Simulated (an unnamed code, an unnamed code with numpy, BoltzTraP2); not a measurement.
# TiO2 (invented, CdI2 type): band edges, effective masses and transport, part 3 of 4

How do electrons and holes move in TiO2 (invented, CdI2 type)? Find the band edges, their curvature and the transport coefficients against doping.

unnamed code; DFT PBE+D4, scalar-relativistic, plane waves, PAW.

So far, gap on the ground-state mesh (eV): step 2 (a first look on a coarse mesh) 2.00; step 3 (rough relaxation) 2.55; step 4 (relaxing the structure) 2.54; step 5 (tighter thresholds) 2.54. The relaxed cell has a = 2.977, c = 4.634 Å (conventional setting).

### Step 8. Curvature at the band edges

The curvature is taken from levels at small steps around each extremum, in 13 directions and at two step lengths.

Input file input.yaml:

```yaml
crystal:
  lattice:
    - [2.9770532342, 0.0, 0.0]
    - [-1.4885266171, 2.5782037292, 0.0]
    - [0.0, 0.0, 4.6338928988]
  atoms:
    - { symbol: Ti, position: [0.0, 0.0, 0.0] }
    - { symbol: O, position: [0.3333333333, 0.6666666667, 0.2078223908] }
    - { symbol: O, position: [0.6666666667, 0.3333333333, 0.7921776092] }
kpoints:
  mp_grid: { grid: [9, 9, 6] }
hamiltonian:
  xc: pbe
  dispersion: d4
scf:
  occupations: { method: gaussian, width: 0.01 }
  n_extra_bands: 9
output:
  eigenvalues: true
  eigenstates:
    kpoints:
      - [0.0, 0.0, -0.5]
      - [0.003790502, -0.001895251, -0.5]
      - [0.0, 0.003282671, -0.5]
      - [0.0, 0.0, -0.494099944]
      - [0.00268029, 0.000981054, -0.5]
      - [0.00268029, -0.003661344, -0.5]
      - [0.00268029, -0.001340145, -0.495828031]
      - [0.00268029, -0.001340145, -0.504171969]
      [... 204 more points cut here ...]
checkpoint:
  read: start.run
  write: ck
  compress: false
  write_wavefunctions: false
  write_every: 100000
```

Run with:

```console
dft run input.yaml --threads 2 --pin off --max-ram 5120MiB --backend cpu --events-out ev --progress --plain --runs-dir out
```

Numbers of over 12 decimals in the logs are rounded to 6 here.

The program printed:

```text
[...]
Crystal: 3 atoms, lattice volume = 35.567 Å³
Basis set: ecut = 420 eV, 687 PW (Γ)
Bands: 21, of which v1, the nominal top of the filled ones, is band 12 counted from 1 (11 counted from 0)
Symmetry: 12 space group operations
[...]
k-points: 62 of 486
[...]
SCF iter   2: F=-3638.803387 eV  HF=-3638.803387 eV  |F-HF|=9.11e-10  |Δ(HF+E_count)|=   1.81e-8  Δρ=1.02e-6  dr2=3.01e-10  ethr=2.57e-12  ⟨swp⟩=5.0  Hψ=4009  notcnv=0
SCF 1 converged in 2 iterations: F = -3638.803387 eV  dr2 = 3.01e-10
[...]
SCF converged after 2 iterations
Free energy (F): -3638.803387 eV
[...]
Internal energy: -3638.803387 eV  (E = F + TS)
E sigma→0 (E₀):  -3638.803387 eV
Fermi energy:    7.864616 eV
[...]
--- Band table (eV; the first three rows and the last of 62) ---
  k-point 0: bands = [... 8 lower, 2.7300, 6.2406, 6.2406, 6.4168, 9.1526, 9.1526, 10.8451, 13.3442, ... 5 higher]
  k-point 1: bands = [... 8 lower, 2.7352, 6.1306, 6.2271, 6.2271, 9.1484, 9.1484, 10.8642, 13.3616, ... 5 higher]
  k-point 2: bands = [... 8 lower, 2.8609, 5.5028, 6.2004, 6.2004, 9.1399, 9.1399, 10.8925, 13.3966, ... 5 higher]
  k-point 61: bands = [... 8 lower, 3.7283, 5.0508, 5.0508, 5.1521, 9.4300, 10.4250, 10.4250, 12.8801, ... 5 higher]
```

It took 1.9 s on 2 threads of Intel Xeon 6975P-C (Granite Rapids), shared host; peak memory 0.38 GiB; 3.6 s of CPU time.

Numbers from this step:

* gap: 2.542 eV
* least direct gap at the extrema: 2.949 eV

Principal masses from central differences at 0.008 and 0.03 1/Å; none where several bands meet, where no mass tensor could be fitted or where the gap at the point is too small for a parabola. Band extrema:

| band | point | k1 | k2 | k3 | valleys in the zone | degeneracy | E - E_VBM (eV) | direct gap there (eV) | m1 (m_e) | m2 (m_e) | m3 (m_e) | DOS mass of one valley (m_e) | conductivity mass (m_e) | non-parabolicity (1/eV) |
| --- | --- | --- | --- | --- | --- | --- | --- | --- | --- | --- | --- | --- | --- | --- |
| conduction | A | 0 | 0 | -0.5 | 1 | 2 | 2.542 | 2.949 | - | - | - | - | - | - |
| conduction | K | 0.3333 | 0.3333 | 0 | 2 | 1 | 2.687 | 3.811 | 1.57 | 1.57 | 4.79 | 2.27 | 2.02 | - |
| conduction | M | 0 | -0.5 | 0 | 3 | 1 | 2.784 | 3.974 | 1.68 | 2.27 | 40.2 | 5.36 | 2.83 | - |
| valence | Γ-K 0.33 | 0.1098 | 0.1098 | 0 | 6 | 1 | 0 | 3.061 | 1.56 | 1.98 | 6.14 | 2.67 | 2.29 | - |

Cartesian directions of the cell. Directional masses, by row:

| band | point | branch from the edge | offset from the edge (eV) | m along 100 (m_e) | m along 010 (m_e) | m along 001 (m_e) | m along 110 (m_e) | m along 101 (m_e) | m along 011 (m_e) | m along 111 (m_e) |
| --- | --- | --- | --- | --- | --- | --- | --- | --- | --- | --- |
| conduction | A | 1 | 0 | 1.38 | 1.38 | 41.6 | 1.38 | 2.68 | 2.82 | 1.98 |
| conduction | A | 2 | 0 | 0.841 | 0.84 | 41.6 | 0.84 | 1.64 | 1.59 | 1.27 |
| conduction | K | 1 | 0 | 1.57 | 1.57 | 4.8 | 1.57 | 2.36 | 2.36 | 2.02 |
| conduction | M | 1 | 0 | 2.3 | 1.7 | 46.8 | 1.92 | 4.26 | 3.06 | 2.74 |
| valence | Γ-K 0.33 | 1 | 0 | 3.26 | 1.9 | 2.03 | 1.61 | 2.22 | 2.15 | 1.72 |

The band alignment (eV, zero at the valence-band maximum):

|  | energy (eV) |
| --- | --- |
| conduction A | 2.54 |
| conduction A | 2.54 |
| conduction K | 2.69 |
| conduction M | 2.78 |
| valence Γ-K 0.33 | 0.00 |

The refined gap is 2.542 eV, within a few meV of the value on the ground-state mesh.

### Step 9. Transport from the interpolated bands

Boltzmann transport with one relaxation time: doping only moves the chemical potential, and τ drops out of the Seebeck and Hall coefficients.

This step: DFT PBE+D4, scalar-relativistic, plane waves, PAW (unnamed code with numpy post-processing).

Numbers from this step:

```yaml
hole_density_of_states_mass_at_300_k: 7.99 m_e, all valleys
electron_density_of_states_mass_at_300_k: 6.26 m_e, all valleys; rough where light
gap_used: 2.542 eV
```

Rigid bands, constant relaxation time; rows that the mesh does not resolve are left out; y agrees with x. Transport, by row, the first 40 of 48 rows:

| T (K) | doping (cm^-3, + holes) | mu - E_VBM (eV) | S x (uV/K) | S z (uV/K) | sigma/tau x (1/(Ω m s)) | sigma/tau z (1/(Ω m s)) | kappa_e/tau x (W/(m K s)) | kappa_e/tau z (W/(m K s)) | S² sigma/tau x (W/(m K² s)) | S² sigma/tau z (W/(m K² s)) | R_H, B along z (cm³/C) | Lorenz number (1e-8 V²/K²) | conductivity mass (m_e) | minority/majority carriers | mean S with tau ~ 1/DOS (uV/K) |
| --- | --- | --- | --- | --- | --- | --- | --- | --- | --- | --- | --- | --- | --- | --- | --- |
| 300 | -1.00e21 | 2.593 | -120 | -186.6 | 2.26e19 | 1.35e17 | 1.26e14 | 1.80e12 | 3.25e11 | 4.70e9 | -0.00637 | 1.86 | 1.87 | 1.50e-44 | -99.7 |
| 300 | -3.00e20 | 2.543 | -217.3 | -227.5 | 7.05e18 | 4.38e16 | 3.38e13 | 4.71e11 | 3.33e11 | 2.27e9 | -0.0215 | 1.6 | 1.79 | 3.60e-43 | -199.2 |
| 300 | -1.00e20 | 2.509 | -310.9 | -306.1 | 2.37e18 | 1.57e16 | 1.09e13 | 1.49e11 | 2.29e11 | 1.47e9 | -0.0646 | 1.53 | 1.78 | 4.00e-42 | -291.8 |
| 300 | -3.00e19 | 2.476 | -414.3 | -404.7 | 7.13e17 | 4.87e15 | 3.22e12 | 4.40e10 | 1.22e11 | 7.97e8 | -0.216 | 1.51 | 1.77 | 4.80e-41 | -394.6 |
| 300 | -1.00e19 | 2.447 | -508.8 | -497.9 | 2.38e17 | 1.64e15 | 1.07e12 | 1.46e10 | 6.16e10 | 4.06e8 | -0.647 | 1.5 | 1.77 | 4.40e-40 | -489 |
| 300 | -3.00e18 | 2.416 | -612.6 | -601.2 | 7.14e16 | 4.93e14 | 3.20e11 | 4.37e9 | 2.68e10 | 1.78e8 | -2.16 | 1.5 | 1.77 | 4.90e-39 | -592.7 |
| 300 | -1.00e18 | 2.388 | -707.2 | -695.7 | 2.38e16 | 1.64e14 | 1.07e11 | 1.46e9 | 1.19e10 | 79600000 | -6.47 | 1.5 | 1.77 | 4.40e-38 | -687.3 |
| 300 | -1.00e17 | 2.328 | -905.6 | -894.1 | 2.38e15 | 1.65e13 | 1.07e10 | 1.46e8 | 1.95e9 | 13200000 | -64.7 | 1.5 | 1.77 | 4.40e-36 | -885.7 |
| 300 | 1.00e17 | 0.2234 | 948.8 | 946.2 | 1.06e15 | 1.59e15 | 5.43e9 | 7.29e9 | 9.56e8 | 1.42e9 | 25.1 | 1.63 | 2.28 | 4.40e-36 | 919.9 |
| 300 | 1.00e18 | 0.1639 | 750.4 | 747.8 | 1.06e16 | 1.59e16 | 5.43e10 | 7.29e10 | 5.98e9 | 8.89e9 | 2.51 | 1.63 | 2.28 | 4.40e-38 | 721.5 |
| 300 | 3.00e18 | 0.1355 | 655.8 | 653.1 | 3.18e16 | 4.77e16 | 1.63e11 | 2.19e11 | 1.37e10 | 2.03e10 | 0.837 | 1.63 | 2.28 | 4.90e-39 | 626.9 |
| 300 | 1.00e19 | 0.1042 | 552.1 | 549.4 | 1.06e17 | 1.59e17 | 5.43e11 | 7.29e11 | 3.23e10 | 4.80e10 | 0.251 | 1.63 | 2.28 | 4.40e-40 | 523.3 |
| 300 | 3.00e19 | 0.0755 | 457.7 | 454.9 | 3.18e17 | 4.77e17 | 1.63e12 | 2.19e12 | 6.66e10 | 9.86e10 | 0.0833 | 1.63 | 2.28 | 4.80e-41 | 429.1 |
| 300 | 1.00e20 | 0.0432 | 354.7 | 351.5 | 1.06e18 | 1.59e18 | 5.47e12 | 7.35e12 | 1.33e11 | 1.96e11 | 0.0247 | 1.65 | 2.28 | 4.20e-42 | 326.9 |
| 300 | 3.00e20 | 0.0115 | 262.1 | 258.1 | 3.16e18 | 4.74e18 | 1.67e13 | 2.24e13 | 2.17e11 | 3.15e11 | 0.00794 | 1.68 | 2.3 | 4.10e-43 | 236.4 |
| 300 | 1.00e21 | -0.0314 | 165.6 | 158.6 | 1.04e19 | 1.55e19 | 5.90e13 | 7.87e13 | 2.84e11 | 3.90e11 | 0.00221 | 1.81 | 2.33 | 2.30e-44 | 143.4 |
| 600 | -1.00e21 | 2.559 | -203.4 | -313.2 | 1.97e19 | 2.68e17 | 2.33e14 | 3.32e12 | 8.15e11 | 2.63e10 | -0.00621 | 1.98 | 2.13 | 4.70e-22 | -149.8 |
| 600 | -3.00e20 | 2.484 | -300 | -409.5 | 6.14e18 | 7.24e16 | 6.79e13 | 1.07e12 | 5.53e11 | 1.22e10 | -0.021 | 1.85 | 2.05 | 6.70e-21 | -253 |
| 600 | -1.00e20 | 2.423 | -392.9 | -500.6 | 2.07e18 | 2.36e16 | 2.24e13 | 3.66e11 | 3.20e11 | 5.90e9 | -0.0633 | 1.8 | 2.03 | 6.50e-20 | -347.6 |
| 600 | -3.00e19 | 2.36 | -496 | -602.8 | 6.23e17 | 7.01e15 | 6.68e12 | 1.11e11 | 1.53e11 | 2.55e9 | -0.211 | 1.79 | 2.02 | 7.50e-19 | -451.4 |
| 600 | -1.00e19 | 2.302 | -590.5 | -697.1 | 2.08e17 | 2.33e15 | 2.22e12 | 3.70e10 | 7.25e10 | 1.13e9 | -0.634 | 1.79 | 2.02 | 6.80e-18 | -546 |
| 600 | -3.00e18 | 2.24 | -694.2 | -800.7 | 6.24e16 | 6.99e14 | 6.67e11 | 1.11e10 | 3.01e10 | 4.48e8 | -2.11 | 1.78 | 2.02 | 7.50e-17 | -649.8 |
| 600 | -1.00e18 | 2.183 | -788.9 | -895.3 | 2.08e16 | 2.33e14 | 2.22e11 | 3.70e9 | 1.30e10 | 1.87e8 | -6.34 | 1.78 | 2.02 | 6.80e-16 | -744.5 |
| 600 | -1.00e17 | 2.064 | -987.3 | -1094 | 2.08e15 | 2.33e13 | 2.22e10 | 3.70e8 | 2.03e9 | 27900000 | -63.4 | 1.78 | 2.02 | 6.80e-14 | -942.9 |
| 600 | 1.00e17 | 0.4963 | 1032 | 1010 | 1.05e15 | 1.44e15 | 1.14e10 | 1.11e10 | 1.12e9 | 1.47e9 | 24.3 | 1.6 | 2.39 | 6.80e-14 | 995.7 |
| 600 | 1.00e18 | 0.3772 | 833.3 | 811.3 | 1.05e16 | 1.44e16 | 1.14e11 | 1.11e11 | 7.28e9 | 9.46e9 | 2.43 | 1.6 | 2.39 | 6.80e-16 | 797.3 |
| 600 | 3.00e18 | 0.3204 | 738.6 | 716.6 | 3.15e16 | 4.31e16 | 3.42e11 | 3.32e11 | 1.72e10 | 2.22e10 | 0.809 | 1.6 | 2.39 | 7.50e-17 | 702.6 |
| 600 | 1.00e19 | 0.2581 | 634.9 | 612.9 | 1.05e17 | 1.44e17 | 1.14e12 | 1.11e12 | 4.23e10 | 5.40e10 | 0.243 | 1.6 | 2.39 | 6.80e-18 | 598.9 |
| 600 | 3.00e19 | 0.201 | 540.3 | 518.3 | 3.15e17 | 4.31e17 | 3.43e12 | 3.32e12 | 9.18e10 | 1.16e11 | 0.0808 | 1.6 | 2.39 | 7.50e-19 | 504.3 |
| 600 | 1.00e20 | 0.1378 | 436.9 | 414.6 | 1.05e18 | 1.43e18 | 1.15e13 | 1.11e13 | 2.00e11 | 2.46e11 | 0.0242 | 1.61 | 2.39 | 6.60e-20 | 400.9 |
| 600 | 3.00e20 | 0.0783 | 343.1 | 320.1 | 3.14e18 | 4.28e18 | 3.47e13 | 3.35e13 | 3.70e11 | 4.38e11 | 0.00807 | 1.62 | 2.4 | 7.00e-21 | 307.2 |
| 600 | 1.00e21 | 0.0064 | 242.6 | 217.3 | 1.05e19 | 1.40e19 | 1.19e14 | 1.13e14 | 6.17e11 | 6.60e11 | 0.00243 | 1.68 | 2.42 | 5.20e-22 | 206.5 |
| 900 | -1.00e21 | 2.498 | -266 | -326.1 | 1.65e19 | 3.17e17 | 2.58e14 | 2.88e12 | 1.17e12 | 3.37e10 | -0.00583 | 1.73 | 2.54 | 2.60e-14 | -194.5 |
| 900 | -3.00e20 | 2.396 | -364.5 | -431.3 | 5.11e18 | 9.13e16 | 7.89e13 | 9.00e11 | 6.79e11 | 1.70e10 | -0.0199 | 1.71 | 2.46 | 3.30e-13 | -296.7 |
| 900 | -1.00e20 | 2.308 | -457.7 | -526.3 | 1.72e18 | 3.00e16 | 2.64e13 | 3.04e11 | 3.60e11 | 8.32e9 | -0.0602 | 1.7 | 2.44 | 3.00e-12 | -391 |
| 900 | -3.00e19 | 2.214 | -560.9 | -630.1 | 5.18e17 | 8.98e15 | 7.93e12 | 9.17e10 | 1.63e11 | 3.56e9 | -0.201 | 1.7 | 2.43 | 3.40e-11 | -494.7 |
| 900 | -1.00e19 | 2.129 | -655.4 | -724.8 | 1.73e17 | 2.99e15 | 2.65e12 | 3.06e10 | 7.42e10 | 1.57e9 | -0.603 | 1.7 | 2.42 | 3.10e-10 | -589.3 |
| 900 | -3.00e18 | 2.035 | -759.1 | -828.6 | 5.19e16 | 8.96e14 | 7.94e11 | 9.19e9 | 2.99e10 | 6.15e8 | -2.01 | 1.7 | 2.42 | 3.40e-9 | -693 |
| 900 | -1.00e18 | 1.95 | -853.8 | -923.2 | 1.73e16 | 2.99e14 | 2.65e11 | 3.07e9 | 1.26e10 | 2.55e8 | -6.03 | 1.7 | 2.42 | 3.10e-8 | -787.7 |
| 900 | -1.00e17 | 1.771 | -1052 | -1121 | 1.73e15 | 2.99e13 | 2.65e10 | 3.43e8 | 1.91e9 | 37500000 | -60.3 | 1.7 | 2.42 | 3.10e-6 | -986.1 |

Mean of the diagonal. The Seebeck coefficient by p-type doping:

| p-type doping (cm^-3) | 300 K (μV/K) | 600 K (μV/K) | 900 K (μV/K) |
| --- | --- | --- | --- |
| 1.0e17 | 948 | 1024 | 1067 |
| 1.0e18 | 750 | 826 | 869 |
| 3.0e18 | 655 | 731 | 774 |
| 1.0e19 | 551 | 628 | 671 |
| 3.0e19 | 457 | 533 | 576 |
| 1.0e20 | 354 | 429 | 472 |
| 3.0e20 | 261 | 336 | 378 |
| 1.0e21 | 163 | 234 | 275 |

The density of states has structure finer than the step of the table below, so its rows give means over 0.2 eV, whole bins alone (the curve runs from -1.5 to 4.04 eV). Peaks (eV: height): -1.46: 3.09, 2.86: 6.28, 3.62: 17.4, 3.70: 14.5.

Table of density of states by energy, zero at the valence-band maximum; means over each step:

energy (eV), density of states (states/eV/cell) and a bar:
```
     -1.4        2.4 ###########
     -1.2        1.5 #######
     -1.0        2.2 ##########
     -0.8        2.0 #########
     -0.6        2.4 ##########
     -0.4        2.4 ##########
     -0.2        1.8 ########
      0.0        0.5 ##
      0.2        0.0 
      0.4        0.0 
      0.6        0.0 
      0.8        0.0 
      1.0        0.0 
      1.2        0.0 
      1.4        0.0 
      1.6        0.0 
      1.8        0.0 
      2.0        0.0 
      2.2        0.0 
      2.4        0.0 
      2.6        0.6 ###
      2.8        3.8 ################
      3.0        5.0 ######################
      3.2        2.6 ###########
      3.4        1.3 ######
      3.6        6.9 ##############################
      3.8        6.8 #############################
```

Settings: bands on 18×18×10 points, 1863 star functions (5 a point), sums on 96×96×55; no shift of the gap.

### Step 10. BoltzTraP2

A public code on the same bands checks the own sums.

This step: DFT PBE+D4, scalar-relativistic, plane waves, PAW; rigid bands, constant relaxation time (BoltzTraP2 26.3.1).

Run with:

```console
btp2 -vv -n 2 interpolate -m 5 -e -0.12 -E 0.12 boltztrap.boltztrap
btp2 -vv -n 2 integrate interpolation.bt2 300:1000:300
```

The program printed:

```text
[... loader messages cut ...]
INFO    │ successfully loaded a VASP calculation
INFO    │ Fermi energy: 0.289019
INFO    │ Number of independent second-order linear response tensors: 2
INFO    │ Nvalence (before BANDANA) = 24.0
INFO    │ BANDANA output
INFO    │ 9 0.145373 0.229336 True
INFO    │ 10 0.170247 0.229336 True
INFO    │ 11 0.189337 0.242311 True
INFO    │ 12 0.335726 0.362715 True
INFO    │ 13 0.335726 0.384027 True
INFO    │ 14 0.376976 0.400675 True
INFO    │ Nvalence (after BANDANA chops off low and high lying bands) = 6.0
INFO    │ there are 330 irreducible k points in the input
INFO    │ 1650 irreducible k points have been requested
INFO    │ 12 unique rotations
INFO    │ 19800 total k points in the sphere
INFO    │ 1763 irreducible k points have been generated
INFO    │ the interpolation took 0.219 s
INFO    │ about to save the results to <dir>
INFO    │ saving the results took 0.0515 s
INFO    │ successfully loaded a BT2 calculation
INFO    │ Fermi energy: 0.289019
INFO    │ sucessfully loaded interpolation.bt2
INFO    │ rebuilding the bands took 0.228 s
INFO    │ computing the DOS took 0.095 s
INFO    │ smoothing the DOS took 0.00048 s
INFO    │ Temperatures: [300. 600. 900.]
INFO    │ Fermi level from DFT: 0.289019
INFO    │ Refined Fermi level: 0.288974
INFO    │ Intrinsic chemical potential for each T: [0.28897408 0.28897408 0.28897408]
INFO    │ Chemical potentials: [0.16992733 0.17040162 0.17087591 0.1713502  0.17182449 0.17229878
INFO    │  ...
INFO    │ computing the FD moments took 0.079 s
INFO    │ trace output file: interpolation.trace
INFO    │ conductivity/seebeck output file: interpolation.condtens
INFO    │ Hall coefficient output file: interpolation.halltens
INFO    │ JSON output file: interpolation.btj
```

Run time: 3.1 s. Hardware: 2 threads; peak memory 0.41 GiB; 3.4 s of CPU time.

(Part 3 of 4 ends here.)

[Launcher and loader lines and one remark on files are left out of these logs.]

[Logs are printed without paths, hosts, clocks, repeated set-up lines and the standing remarks that a program may print on its own settings, such as how far it seeks lower states.]

[Hosts, paths, dates, database ids (printed as entryN), source tags and the programs' standing remarks are cut or masked in the printed files.]
